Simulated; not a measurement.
**Photoemission of amorphous Li3PO4**

How wide do site differences make the core lines of amorphous Li3PO4?

Main program and level: unnamed code; DFT, PBE, plane-wave PAW, scalar-relativistic; PAW set soft_1.

### 1. Set-up

The cell holds 32 atoms: 12 Li, 4 P and 16 O. Its edges and angles: a = 7.045 Å, b = 7.045 Å, c = 7.045 Å, α = 90.0°, β = 90.0°, γ = 90.0°. How the cell was made: glass; density 2.2 g/cm³; hottest run set to 2400 K; random start, relaxed, three short dynamics runs, relaxed.

### 2. Relaxation

Random starting positions are first pushed apart, with loose settings.

Contents of input.yaml:

```yaml
crystal:
  lattice:
    - [7.0445875926, 0.0, 0.0]
    - [0.0, 7.0445875926, 0.0]
    - [0.0, 0.0, 7.0445875926]
  atoms:
    - { symbol: Li, position: [0.6250954666, 0.897213801, 0.7756856902] }
    - { symbol: Li, position: [0.22520719, 0.3001662849, 0.8735534454] }
    - { symbol: Li, position: [0.0052653046, 0.8212284184, 0.7970694288] }
    - { symbol: Li, position: [0.4679349528, 0.3030324268, 0.2784256121] }
    - { symbol: Li, position: [0.0356802788, 0.5148888203, 0.4662060253] }
    - { symbol: Li, position: [0.5077722363, 0.8713393767, 0.361264059] }
    - { symbol: Li, position: [0.8740770261, 0.6622147383, 0.1316158158] }
    - { symbol: Li, position: [0.0302888339, 0.0202155734, 0.252768678] }
    - { symbol: Li, position: [0.5749529338, 0.4462730363, 0.7503921913] }
    - { symbol: Li, position: [0.8066108543, 0.1779533112, 0.9701559537] }
    - { symbol: Li, position: [0.3231699866, 0.7239856358, 0.005706674] }
    - { symbol: Li, position: [0.8721792334, 0.1791881714, 0.5798622803] }
    - { symbol: P, position: [0.6324144393, 0.5632889226, 0.4742624905] }
    - { symbol: P, position: [0.5790412662, 0.9549529651, 0.061468883] }
    - { symbol: P, position: [0.1836593947, 0.8922266491, 0.5127528112] }
    - { symbol: P, position: [0.9267288174, 0.4405511195, 0.9431811245] }
    - { symbol: O, position: [0.3382314821, 0.1443248195, 0.1603995574] }
    - { symbol: O, position: [0.8169158026, 0.936298833, 0.4939012134] }
    - { symbol: O, position: [0.1925956299, 0.5390198294, 0.1133930974] }
    - { symbol: O, position: [0.5411894102, 0.1404192022, 0.7448907546] }
    - { symbol: O, position: [0.0800185403, 0.8016121098, 0.1323859764] }
    - { symbol: O, position: [0.376939727, 0.6567847971, 0.2578848307] }
    - { symbol: O, position: [0.6927770424, 0.4497346703, 0.0433605405] }
    - { symbol: O, position: [0.3800887691, 0.9858611284, 0.5655646497] }
    - { symbol: O, position: [0.1968332179, 0.1685103515, 0.6705048571] }
    - { symbol: O, position: [0.3360873332, 0.0678943901, 0.3699852193] }
    - { symbol: O, position: [0.3876282405, 0.7313305851, 0.601057907] }
    - { symbol: O, position: [0.8299059282, 0.7091097455, 0.5240491334] }
    - { symbol: O, position: [0.7807976944, 0.6103381574, 0.8987131536] }
    - { symbol: O, position: [0.2960255736, 0.4484294724, 0.4236626567] }
    - { symbol: O, position: [0.1703759929, 0.4161843023, 0.6602775772] }
    - { symbol: O, position: [0.0802970436, 0.2087686605, 0.4419319619] }
kpoints:
  mp_grid: { grid: [1, 1, 1] }
scf:
  occupations: { method: fermi_dirac, width: 0.1 }
  n_extra_bands: 22
hamiltonian:
  xc: pbe
  pseudopotentials: { kind: paw, paw: { folder: soft_1 } }
output:
  forces: true
basis:
  ecutwfc: 320
relax:
  f_tol: 0.2
  max_steps: 25
```

Started as:

```bash
$ dft run input.yaml --threads 8 --pin off --max-ram 23552MiB --backend cpu --events-out ev --progress --plain --runs-dir out
```

Numbers of over 12 decimals in the logs are rounded to 6 here.

What it wrote:

```text
Warning: basis.ecutwfc = 320 eV is below the records' recommended 420 eV, and the density's cutoff is lower with it unless basis.ecutrho_ratio is high enough to keep the records' density cutoff: compare with a run at a higher cutoff
scf.n_extra_bands = 22 over 76 filled bands (N_el = 152.0): the run solves 98 bands
Engine: dft, aarch64-unknown-linux-gnu
Pseudopotentials: kind: paw
Pseudopotential: Li, paw, valence charge 3, recommended cutoff 420 eV (normal), soft_1/Li.paw
Pseudopotential: P, paw, valence charge 5, recommended cutoff 420 eV (normal), soft_1/P.paw
Pseudopotential: O, paw, valence charge 6, recommended cutoff 420 eV (normal), soft_1/O.paw
Functional definition: PBE
  parameter kappa = 0.804
  parameter beta = 0.066725
  exchange = pbe_x(kappa = kappa, mu = beta*pi^2/3)
  correlation = pbe_c(beta = beta)
Crystal: 32 atoms, lattice volume = 349.596 Å³
Basis set: ecut = 320 eV, 4553 PW (Γ), exchange–correlation on 90×90×90 points (8 copies of the dense FFT grid, shifted against one another)
Bands: 98, of which v1, the nominal top of the filled ones, is band 76 counted from 1 (75 counted from 0)
Symmetry: 1 space group operations
Space group: P1 (ITA 1), of the structure as read, at distance tolerance 7.0e-5 Å
k-points: 1
Non-local potential: Li, projectors of the file, l = 0: 3, l = 1: 2, l = 2: 1
Non-local potential: P, projectors of the file, l = 0: 2, l = 1: 2, l = 2: 1
Non-local potential: O, projectors of the file, l = 0: 2, l = 1: 2, l = 2: 1
PAW form: soft (Blöchl's): semilocal exchange-correlation on the pseudo side does not see the compensation charge
PAW one-centre angular grid: Li, 110 points (default); XC on 96 Gauss nodes
PAW one-centre angular grid: P, 110 points (default); XC on 64 Gauss nodes
PAW one-centre angular grid: O, 110 points (default); XC on 64 Gauss nodes
Initial density: superposition of atomic densities (chi_scale 0.1, normalization cell, long waves kept (reshape's long-wave potential 0.93 eV rms))
Initial wavefunctions: pseudopotential atomic-orbital guess
Functional: x = pbe(κ = 0.804, μ = 0.219515), c = pbe(β = 0.066725)
SCF iter   1: F=—  HF=-14544.790991 eV  |F-HF|=—  |Δ(HF+E_count)|=         —  Δρ=1.53e-1  dr2=2.09e2  ethr=3.10e-3  ⟨swp⟩=8.0  Hψ=474  notcnv=0  defer=2
preconditioner: auto → Kerker (q_TF=auto, 2.375 Å⁻¹)  [metal: Δε(μ)=0.150 eV  Ē_g=10.331 eV  σ=0.100 eV  W_gap=0.36  n_scr=80 (ndim 8)  ℏωp=22.3 eV  f_vac=0.000  D(μ)=9.85/eV (n_scr^D=80)]
SCF iter   2: F=—  HF=-14527.869714 eV  |F-HF|=—  |Δ(HF+E_count)|=    1.69e1  Δρ=7.30e-2  dr2=5.74e1  ethr=3.10e-3  ⟨swp⟩=3.0  Hψ=202  notcnv=0  defer=6
SCF iter   3: F=—  HF=-14521.277119 eV  |F-HF|=—  |Δ(HF+E_count)|=    6.59e0  Δρ=5.14e-2  dr2=9.37e0  ethr=3.10e-3  ⟨swp⟩=3.0  Hψ=167  notcnv=0  defer=6
[...]
relax step   2: F+E_penalty+E_count = -14526.38144440 eV  Δ(F+E_penalty+E_count) = -6.315e0 eV  max|allowed force component| = 5.203e0 eV/Å  Δτ_max = 0.1990 Å  (11 SCF iters, dr2 threshold 1.00e-4 eV, accepted)
relax step   5: F+E_penalty+E_count = -14543.16113450 eV  Δ(F+E_penalty+E_count) = -4.402e0 eV  max|allowed force component| = 3.917e0 eV/Å  Δτ_max = 0.1952 Å  (9 SCF iters, dr2 threshold 1.00e-4 eV, accepted)
relax step  10: F+E_penalty+E_count = -14559.17391582 eV  Δ(F+E_penalty+E_count) = -2.317e0 eV  max|allowed force component| = 2.309e0 eV/Å  Δτ_max = 0.1951 Å  (11 SCF iters, dr2 threshold 1.00e-4 eV, accepted)
relax step  15: F+E_penalty+E_count = -14567.68120378 eV  Δ(F+E_penalty+E_count) = -1.656e0 eV  max|allowed force component| = 2.957e0 eV/Å  Δτ_max = 0.1950 Å  (8 SCF iters, dr2 threshold 1.00e-4 eV, accepted)
relax step  20: F+E_penalty+E_count = -14572.35539383 eV  Δ(F+E_penalty+E_count) = -5.817e-1 eV  max|allowed force component| = 1.130e0 eV/Å  Δτ_max = 0.1950 Å  (7 SCF iters, dr2 threshold 1.00e-4 eV, accepted)
relax step  25: F+E_penalty+E_count = -14574.80029575 eV  Δ(F+E_penalty+E_count) = -4.571e-1 eV  max|allowed force component| = 4.857e-1 eV/Å  Δτ_max = 0.1944 Å  (10 SCF iters, accepted)
Step failed. What follows is not a result of the run: it is the report of the last solve that finished, which converged after 10 SCF iterations.
Free energy (F): -14574.800296 eV
Harris-Foulkes:  -14574.800296 eV  (|F-HF|=7.60e-8)
Internal energy: -14574.800287 eV  (E = F + TS)
E sigma→0 (E₀):  -14574.800291 eV
Entropy (-TS):   -0.000009 eV (-0.000 meV/atom)
Fermi energy:    5.071555 eV
--- Per-component energies (eV) ---
  E_band       = -1480.266413
  E_kinetic    = 3255.489696
  E_local      = -9268.998780  (includes V_loc(G=0)·N_el)
  E_nonlocal   = 702.786841
  E_hartree    = 3317.393827
  E_xc         = -1569.678046
  E_vxc        = -1876.648337  (∫ρ·V_xc dr)
  E_paw        = -5118.223588  (= ΣΔE_a)
  E_vpaw       = -927.726521  (= ΣTr[D̂ρ^β])
  E_aug_tail   = 0.043074  (compensation charges beyond the density's cutoff)
  E_ewald      = -5893.613313
  E_smearing   = -0.000009  (= −TS)
  E_closure    = -0.000000  (closes the sum)
  Σ components = -14574.800296   (vs F -14574.800296, Δ=0.00e0)
--- Forces (eV/Å), atoms counted from 1 ---
  atom   1  Li    -0.02131139    -0.03091199     0.00880784
  atom   2  Li     0.02261017    -0.06284394    -0.09426633
  atom   3  Li     0.22612488     0.08481691     0.03412222
  atom   4  Li    -0.01383427    -0.01033538     0.05543593
  atom   5  Li     0.04523022     0.01509548    -0.00848995
  atom   6  Li    -0.07334357    -0.10899121    -0.02831726
  atom   7  Li     0.01261147     0.06002564    -0.03315888
  atom   8  Li    -0.17138063     0.25837902     0.03194939
[...]
atom  29  O      0.06318889    -0.09202242     0.04320562
  atom  30  O     -0.10135137     0.43653856     0.00026745
  atom  31  O      0.09553993     0.03670179     0.32608853
  atom  32  O     -0.16009251    -0.06607368     0.22762983
  max |Σ_I F_I| component: 1.95e-4 eV/Å
End of that report.
Error: geometry relaxation did not converge after 25 steps: max|allowed force component| = 4.86e-1 eV/Å (threshold 2.0e-1). Raise `relax.max_steps` over both its present limit and 25, loosen `relax.f_tol`, or start from a geometry closer to equilibrium. Where this run's directory can be resumed (`checkpoint.write`), a resume goes on for up to `relax.max_steps` more
```

It took 19 s on 8 threads of Arm Neoverse V1, shared host; peak memory 0.39 GiB.

The run stopped without converging, so none of its numbers is a property of the system.

The program's message: “Error: geometry relaxation did not converge after 25 steps: max|allowed force component| = 4.86e-1 eV/Å (threshold 2.0e-1). Raise `relax.max_steps` over both its present limit and 25, loosen `relax.f_ …”

[end of part 1 of 7]

[Logs are printed without paths, hosts, clocks, repeated set-up lines and the standing remarks that a program may print on its own settings, such as how far it seeks lower states.]

[Hosts, paths, dates, database ids (printed as entryN), source tags and the programs' standing remarks are cut or masked in the printed files.]

[Maps of the electrostatic potential energy from the program leave out the sawtooth potential of an applied field or a dipole correction, so their vacuum need not be flat; work functions include it.]
